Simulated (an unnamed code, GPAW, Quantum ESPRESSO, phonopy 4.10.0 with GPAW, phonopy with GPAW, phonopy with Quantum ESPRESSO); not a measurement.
# NaV (Pm-3m): modes at Γ in several programs, part 2 of 3

Aim: the zone-centre modes of NaV (Pm-3m) from the forces on displaced atoms, in more than one program.

unnamed code; DFT PBE, scalar-relativistic, plane waves, PAW (first level; the others are named where they enter).

So far, highest optical zone-centre mode (no LO-TO term) (cm⁻¹): step 6 (linear response in the unnamed code) 255.

The structure was built from a prototype and need not be the compound's stable phase.

## Step 7: Relaxing the cell, GPAW PBE

A level has its own equilibrium cell, which is sought here; levels that aren't relaxed below take the first one's cell. Plane waves don't move with the atoms and converge with the cutoff; the PAW setups add fixed atomic parts.

This step: DFT PBE, scalar-relativistic, plane waves, GPAW PAW setups (GPAW 26.7.0).

relax.py

```python
import os
import numpy as np
from ase.io import read, write
from gpaw import GPAW, PW, FermiDirac
from ase.constraints import FixSymmetry
from ase.optimize import BFGS
from ase.filters import FrechetCellFilter

def calculator(label):
    return GPAW(mode=PW(850), xc='PBE', kpts={'size': (12, 12, 12), 'gamma': True}, occupations=FermiDirac(0.1),
                convergence={'forces': 1e-4, 'density': 1e-7}, maxiter=200, txt=label + '.txt')

atoms = read('POSCAR')
atoms.set_constraint(FixSymmetry(atoms, symprec=1e-3))
atoms.calc = calculator('relax')
opt = BFGS(FrechetCellFilter(atoms), trajectory='relax.traj')
if not opt.run(fmax=0.002, steps=80):
    raise RuntimeError('relaxation not converged')
print('cell', atoms.cell.cellpar().round(4), 'volume per atom', round(atoms.get_volume() / len(atoms), 4))
```

POSCAR

```
Na V 
 1.0000000000000000
     3.3696944416589907   -0.0000000000000000   -0.0000000000000000
    -0.0000000000000000    3.3696944416589907   -0.0000000000000000
    -0.0000000000000000   -0.0000000000000000    3.3696944416589907
 Na  V  
   1   1
Direct
 -0.0000000000000000  0.0000000000000000  0.0000000000000000
  0.5000000000000000  0.5000000000000000  0.5000000000000000
```

Launch:

```bash
> mpirun -n 2 gpaw python relax.py
```

Output:

```text
[clock times left out]
Step          Energy          fmax
BFGS:    0       -6.570411        0.040714
BFGS:    1       -6.570478        0.036017
BFGS:    2       -6.570723        0.000308
cell [ 3.3782  3.3782  3.3782 90.     90.     90.    ] volume per atom 19.2764
cell [ 3.3782  3.3782  3.3782 90.     90.     90.    ] volume per atom 19.2764
```

The steps of the relaxation:

```csv
step,energy less that of the first step (eV),volume (Å³)
1,0.0000,38.26
2,-0.0001,38.30
3,-0.0003,38.55
```

| conventional cell, symmetrised | before | after | change |
| --- | --- | --- | --- |
| a (Å) | 3.370 | 3.378 | +0.3 % |
| b (Å) | 3.370 | 3.378 | +0.3 % |
| c (Å) | 3.370 | 3.378 | +0.3 % |
| volume (Å³/atom) | 19.13 | 19.28 | +0.8 % |

The relaxed structure:

```xyz
2
Lattice="3.3782 0.0000 0.0000 0.0000 3.3782 0.0000 0.0000 0.0000 3.3782" Properties=species:S:1:pos:R:3 pbc="T T T"
Na    0.0000    0.0000    0.0000
V     1.6891    1.6891    1.6891
```

Worked out from the results:

```yaml
volume_per_atom: 19.28 Å³
```

Its volume is 0.8 % above that of the first level. The cutoff is raised for this step, since the stress converges more slowly than the forces and a low one would shrink the cell.

## Step 8: Displaced cells, GPAW PBE (own cell)

At the zone centre all cells move alike, so single atoms of the unit cell are moved, by 0.01 Å along the few directions that symmetry leaves unlike.

forces.py

```python
import os
import numpy as np
from ase.io import read, write
from gpaw import GPAW, PW, FermiDirac
from glob import glob
from ase.parallel import parprint, world

def calculator(label):
    return GPAW(mode=PW(400), xc='PBE', kpts={'size': (12, 12, 12), 'gamma': True}, occupations=FermiDirac(0.1),
                convergence={'forces': 1e-4, 'density': 1e-7}, maxiter=200, txt=label + '.txt')

forces = []
for name in sorted(glob('POSCAR-*')):
    atoms = read(name, format='vasp')
    atoms.calc = calculator(name.replace('POSCAR', 'disp'))
    forces.append(atoms.get_forces())
    parprint(name, 'energy', round(atoms.get_potential_energy(), 6), 'eV  largest force', round(float(abs(forces[-1]).max()), 5), 'eV/A', flush=True)
if world.rank == 0:
    np.save('forces.npy', np.array(forces))
```

POSCAR

```
Na V 
 1.0000000000000000
     3.3781998999999994    0.0000000000000000    0.0000000000000000
     0.0000000000000000    3.3781998999999994    0.0000000000000000
     0.0000000000000000    0.0000000000000000    3.3781998999999994
 Na  V  
   1   1
Direct
  0.0000000000000000  0.0000000000000000  0.0000000000000000
  0.5000000000000000  0.5000000000000000  0.5000000000000000
```

displace.py

```python
import phonopy
from phonopy.interface.calculator import read_crystal_structure, write_supercells_with_displacements

cell, info = read_crystal_structure('POSCAR', interface_mode='vasp')
ph = phonopy.Phonopy(cell, supercell_matrix=[1, 1, 1], primitive_matrix='P')
ph.generate_displacements(distance=0.01)
write_supercells_with_displacements('vasp', ph.supercell, ph.supercells_with_displacements)
ph.save('phonopy_disp.yaml')
print(len(ph.supercells_with_displacements), 'displaced supercells of', len(ph.supercell), 'atoms')
```

Launch:

```bash
> python displace.py
> mpirun -n 2 gpaw python forces.py
```

Output:

```text
POSCAR-001 energy -6.494734 eV  largest force 0.03739 eV/A
POSCAR-002 energy -6.494734 eV  largest force 0.03731 eV/A
```

Numbers from this step:

```yaml
net_force_left_over_by_displaced_cell: 8.00e-5, 5.00e-5 eV/Å
```

The largest force component is 0.037 eV/Å. The forces are taken at 400 eV, well under the cutoff of the relaxation, so they carry a larger basis error.

## Step 9: From forces to phonons, GPAW PBE (own cell)

Forces over shifts give the constants, symmetry fills in the rest, and the drift of the forces is removed so that the acoustic modes vanish at Γ.

phonons.py

```python
import numpy as np
import phonopy

ph = phonopy.load('phonopy_disp.yaml', produce_fc=False, is_nac=False)
f = np.load('forces.npy')
ph.forces = f - f.mean(axis=1, keepdims=True)
ph.produce_force_constants()
ph.symmetrize_force_constants()
ph.run_qpoints([[0, 0, 0]])
print('THz', np.round(ph.qpoints.frequencies[0], 3))
ph.set_irreps([0, 0, 0], degeneracy_tolerance=0.05)
ph.show_irreps()
```

Launch:

```bash
> python phonons.py
```

Output:

```text
THz [-0.    -0.    -0.     7.588  7.588  7.588]

-------------------------------
  Irreducible representations
-------------------------------
q-point: [0. 0. 0.]
Point group: m-3m
Point group at q-point: m-3m

Original rotation matrices:

     1         2         3         4         5         6
 --------  --------  --------  --------  --------  --------
  1  0  0  -1  0  0   0 -1  0   0  1  0  -1  0  0   1  0  0
  0  1  0   0 -1  0   1  0  0  -1  0  0   0 -1  0   0  1  0
  0  0  1   0  0 -1   0  0  1   0  0 -1   0  0  1   0  0 -1

     7         8         9        10        11        12
 --------  --------  --------  --------  --------  --------
  0  1  0   0 -1  0   1  0  0  -1  0  0   0 -1  0   0  1  0
 -1  0  0   1  0  0   0 -1  0   0  1  0  -1  0  0   1  0  0
  0  0  1   0  0 -1   0  0 -1   0  0  1   0  0 -1   0  0  1

    13        14        15        16        17        18
 --------  --------  --------  --------  --------  --------
 -1  0  0   1  0  0   0  1  0   0 -1  0   0  0  1   0  0 -1
  0  1  0   0 -1  0   1  0  0  -1  0  0   1  0  0  -1  0  0
  0  0 -1   0  0  1   0  0 -1   0  0  1   0  1  0   0 -1  0

    19        20        21        22        23        24
 --------  --------  --------  --------  --------  --------
  0  0  1   0  0 -1   0  0  1   0  0 -1   0  0  1   0  0 -1
  0 -1  0   0  1  0  -1  0  0   1  0  0   0  1  0   0 -1  0
  1  0  0  -1  0  0   0 -1  0   0  1  0  -1  0  0   1  0  0

    25        26        27        28        29        30
 --------  --------  --------  --------  --------  --------
  0  0 -1   0  0  1   0  0 -1   0  0  1   0  0 -1   0  0  1
  1  0  0  -1  0  0   0 -1  0   0  1  0  -1  0  0   1  0  0
  0 -1  0   0  1  0  -1  0  0   1  0  0   0  1  0   0 -1  0

    31        32        33        34        35        36
 --------  --------  --------  --------  --------  --------
  0  0 -1   0  0  1   0  1  0   0 -1  0   1  0  0  -1  0  0
[...]
37        38        39        40        41        42
 --------  --------  --------  --------  --------  --------
[...]
43        44        45        46        47        48
 --------  --------  --------  --------  --------  --------
[...]
Transformation matrix:

 1.000  0.000  0.000
 0.000  1.000  0.000
 0.000  0.000  1.000

Rotation matrices after transformation matrix:

     E         i        C4        S4       C4^2       sgh
 --------  --------  --------  --------  --------  --------
[...]
C4        S4       C4^2       sgh       C2        sgd
 --------  --------  --------  --------  --------  --------
[...]
C4^2       sgh       C2        sgd       C3        S6
 --------  --------  --------  --------  --------  --------
[...]
C2        sgd       C3        S6        C4        S4
 --------  --------  --------  --------  --------  --------
[...]
C3        S6        C2        sgd       C3        S6
 --------  --------  --------  --------  --------  --------
[...]
C4        S4        C3        S6        C4        S4
 --------  --------  --------  --------  --------  --------
[...]
0  1  0   0 -1  0   0  0  1   0  0 -1   0  0  1   0  0 -1
  1  0  0  -1  0  0   1  0  0  -1  0  0   0 -1  0   0  1  0

    C3        S6        C2        sgd       C3        S6
 --------  --------  --------  --------  --------  --------
  0 -1  0   0  1  0  -1  0  0   1  0  0   0 -1  0   0  1  0
  0  0  1   0  0 -1   0  0  1   0  0 -1   0  0 -1   0  0  1
 -1  0  0   1  0  0   0  1  0   0 -1  0   1  0  0  -1  0  0

    C2        sgd       C3        S6        C4        S4
 --------  --------  --------  --------  --------  --------
 -1  0  0   1  0  0   0  1  0   0 -1  0   1  0  0  -1  0  0
  0  0 -1   0  0  1   0  0 -1   0  0  1   0  0 -1   0  0  1
  0 -1  0   0  1  0  -1  0  0   1  0  0   0  1  0   0 -1  0

Character table:

  1 (  -0.000): T1u
    ( 3,   0.0) ( 3, 180.0) ( 1,   0.0) ( 1, 180.0) ( 1, 180.0) ( 1,   0.0)
    ( 1,   0.0) ( 1, 180.0) ( 1, 180.0) ( 1,   0.0) ( 1, 180.0) ( 1,   0.0)
    ( 1, 180.0) ( 1,   0.0) ( 1, 180.0) ( 1,   0.0) ( 0,   0.0) ( 0,   0.0)
    ( 1, 180.0) ( 1,   0.0) ( 0,   0.0) ( 0,   0.0) ( 1,   0.0) ( 1, 180.0)
    ( 0,   0.0) ( 0,   0.0) ( 1, 180.0) ( 1,   0.0) ( 0,   0.0) ( 0,   0.0)
    ( 1,   0.0) ( 1, 180.0) ( 0,   0.0) ( 0,   0.0) ( 1,   0.0) ( 1, 180.0)
    ( 0,   0.0) ( 0,   0.0) ( 1, 180.0) ( 1,   0.0) ( 0,   0.0) ( 0,   0.0)
    ( 1, 180.0) ( 1,   0.0) ( 0,   0.0) ( 0,   0.0) ( 1,   0.0) ( 1, 180.0)

  4 (   7.588): T1u
    ( 3,   0.0) ( 3, 180.0) ( 1,   0.0) ( 1, 180.0) ( 1, 180.0) ( 1,   0.0)
    ( 1,   0.0) ( 1, 180.0) ( 1, 180.0) ( 1,   0.0) ( 1, 180.0) ( 1,   0.0)
    ( 1, 180.0) ( 1,   0.0) ( 1, 180.0) ( 1,   0.0) ( 0,   0.0) ( 0,   0.0)
    ( 1, 180.0) ( 1,   0.0) ( 0,   0.0) ( 0,   0.0) ( 1,   0.0) ( 1, 180.0)
    ( 0,   0.0) ( 0,   0.0) ( 1, 180.0) ( 1,   0.0) ( 0,   0.0) ( 0,   0.0)
    ( 1,   0.0) ( 1, 180.0) ( 0,   0.0) ( 0,   0.0) ( 1,   0.0) ( 1, 180.0)
    ( 0,   0.0) ( 0,   0.0) ( 1, 180.0) ( 1,   0.0) ( 0,   0.0) ( 0,   0.0)
    ( 1, 180.0) ( 1,   0.0) ( 0,   0.0) ( 0,   0.0) ( 1,   0.0) ( 1, 180.0)
```

Worked out from the results:

| Quantity | Value |
| --- | --- |
| highest optical zone-centre mode (no LO-TO term) | 253.1 cm⁻¹ |
| lowest optical zone-centre mode | 253.1 cm⁻¹ |

No LO-TO term; unit eigenvectors of the mass-weighted matrix. The modes at Γ (shares of kinetic energy by element, %):

```
mode  frequency (cm⁻¹)  symmetry  Na %  V %
   1               0.0       T1u    31   69
   2               0.0       T1u    31   69
   3               0.0       T1u    31   69
   4             253.1       T1u    69   31
   5             253.1       T1u    69   31
   6             253.1       T1u    69   31
```

The highest optical mode goes from 255.2 cm⁻¹ in the first level to 253.1 cm⁻¹, in a cell 0.8 % larger, which alone would push it that way.

## Step 10: Side by side: unnamed-code PBE and GPAW PBE 400 (own cell)

Modes are matched by rank at each shared wavevector, so modes of unlike symmetry can be paired where their order differs.

Numbers from this step:

```yaml
root_mean_square_difference: 2.07 cm⁻¹
largest_difference: 2.07 cm⁻¹
```

Mode numbers are those of the first run; the acoustic modes at Γ are left out. Frequencies side by side, by row:

```csv
q (reciprocal lattice),mode,unnamed-code PBE (cm⁻¹),GPAW PBE 400 (own cell) (cm⁻¹)
0 0 0,4,255.2,253.1
0 0 0,5,255.2,253.1
0 0 0,6,255.2,253.1
```

The largest difference on the solved modes is 2.1 cm⁻¹, 0.81 % of the first level's highest frequency.

## Step 11: The level's own cell, Quantum ESPRESSO PBE

A level has its own equilibrium cell, which is sought here; levels that aren't relaxed below take the first one's cell. Plane waves with GBRV ultrasoft potentials: the basis doesn't move with the atoms and converges with the cutoff.

This step: DFT PBE, plane waves, GBRV ultrasoft pseudopotentials (Quantum ESPRESSO 7.5).

relax.py

```python
import os
import numpy as np
from ase.io import read, write
from ase.calculators.espresso import Espresso, EspressoProfile
from ase.constraints import FixSymmetry
from ase.optimize import BFGS
from ase.filters import FrechetCellFilter

def calculator(label):
    return Espresso(profile=EspressoProfile(command='mpirun -n 2 pw.x -nk 2', pseudo_dir=os.path.abspath('pseudo')), directory=label,
                    pseudopotentials={'Na': 'Na.upf', 'V': 'V.upf'}, kpts=(12, 12, 12),
                    input_data=dict(ecutwfc=61.0, ecutrho=366.0, occupations='smearing', smearing='fd', degauss=0.00735, conv_thr=1e-10,
                                    mixing_beta=0.7, electron_maxstep=200, tprnfor=True, tstress=True))

atoms = read('POSCAR')
atoms.set_constraint(FixSymmetry(atoms, symprec=1e-3))
atoms.calc = calculator('relax')
opt = BFGS(FrechetCellFilter(atoms), trajectory='relax.traj')
if not opt.run(fmax=0.002, steps=80):
    raise RuntimeError('relaxation not converged')
print('cell', atoms.cell.cellpar().round(4), 'volume per atom', round(atoms.get_volume() / len(atoms), 4))
```

POSCAR

```
Na V 
 1.0000000000000000
     3.3696944416589907   -0.0000000000000000   -0.0000000000000000
    -0.0000000000000000    3.3696944416589907   -0.0000000000000000
    -0.0000000000000000   -0.0000000000000000    3.3696944416589907
 Na  V  
   1   1
Direct
 -0.0000000000000000  0.0000000000000000  0.0000000000000000
  0.5000000000000000  0.5000000000000000  0.5000000000000000
```

Launch:

```bash
> python relax.py
```

Output:

```text
[clock times left out]
Step          Energy          fmax
BFGS:    0    -3267.771951        0.046812
BFGS:    1    -3267.772052        0.042252
BFGS:    2    -3267.772428        0.007063
BFGS:    3    -3267.772430        0.000922
cell [ 3.3798  3.3798  3.3798 90.     90.     90.    ] volume per atom 19.3035
```

Relaxation path:

```csv
step,energy less that of the first step (eV),volume (Å³)
1,0.0000,38.26
2,-0.0001,38.30
3,-0.0005,38.66
4,-0.0005,38.61
```

```csv
"conventional cell, symmetrised",before,after,change
a (Å),3.370,3.380,+0.3 %
b (Å),3.370,3.380,+0.3 %
c (Å),3.370,3.380,+0.3 %
volume (Å³/atom),19.13,19.30,+0.9 %
```

Final coordinates:

```xyz
2
Lattice="3.3798 0.0000 0.0000 0.0000 3.3798 0.0000 0.0000 0.0000 3.3798" Properties=species:S:1:pos:R:3 pbc="T T T"
Na    0.0000    0.0000    0.0000
V     1.6899    1.6899    1.6899
```

Worked out from the results:

| Quantity | Value |
| --- | --- |
| volume per atom | 19.30 Å³ |

Its volume is 0.9 % above that of the first level. The cutoff is raised for this step, since the stress converges more slowly than the forces and a low one would shrink the cell.

## Step 12: Forces on displaced atoms, Quantum ESPRESSO PBE (own cell)

forces.py

```python
import os
import numpy as np
from ase.io import read, write
from ase.calculators.espresso import Espresso, EspressoProfile
from glob import glob

def calculator(label):
    return Espresso(profile=EspressoProfile(command='mpirun -n 2 pw.x -nk 2', pseudo_dir=os.path.abspath('pseudo')), directory=label,
                    pseudopotentials={'Na': 'Na.upf', 'V': 'V.upf'}, kpts=(12, 12, 12),
                    input_data=dict(ecutwfc=45.0, ecutrho=270.0, occupations='smearing', smearing='fd', degauss=0.00735, conv_thr=1e-10,
                                    mixing_beta=0.7, electron_maxstep=200, tprnfor=True, tstress=False))

forces = []
for name in sorted(glob('POSCAR-*')):
    atoms = read(name, format='vasp')
    atoms.calc = calculator(name.replace('POSCAR', 'disp'))
    forces.append(atoms.get_forces())
    print(name, 'energy', round(atoms.get_potential_energy(), 6), 'eV  largest force', round(float(abs(forces[-1]).max()), 5), 'eV/A', flush=True)
np.save('forces.npy', np.array(forces))
```

POSCAR

```
Na V 
 1.0000000000000000
     3.3797814000000002    0.0000000000000000    0.0000000000000000
     0.0000000000000000    3.3797814000000002    0.0000000000000000
     0.0000000000000000    0.0000000000000000    3.3797814000000002
 Na  V  
   1   1
Direct
  0.0000000000000000  0.0000000000000000  0.0000000000000000
  0.5000000000000000  0.5000000000000000  0.5000000000000000
```

displace.py is that of step 8.

Launch:

```bash
> python displace.py
> python forces.py
```

Output:

```text
POSCAR-001 energy -3267.768957 eV  largest force 0.03737 eV/A
POSCAR-002 energy -3267.768956 eV  largest force 0.03745 eV/A
```

The largest force component is 0.037 eV/Å. The forces are taken at 45 Ry, well under the cutoff of the relaxation, so they carry a larger basis error.

(Part 2 of 3 ends here.)

[Host names and launcher messages were left out of these logs when they were recorded.]

[Logs are printed without paths, hosts, clocks, repeated set-up lines and the standing remarks that a program may print on its own settings, such as how far it seeks lower states.]

[Hosts, paths, dates, database ids (printed as entryN), source tags and the programs' standing remarks are cut or masked in the printed files.]
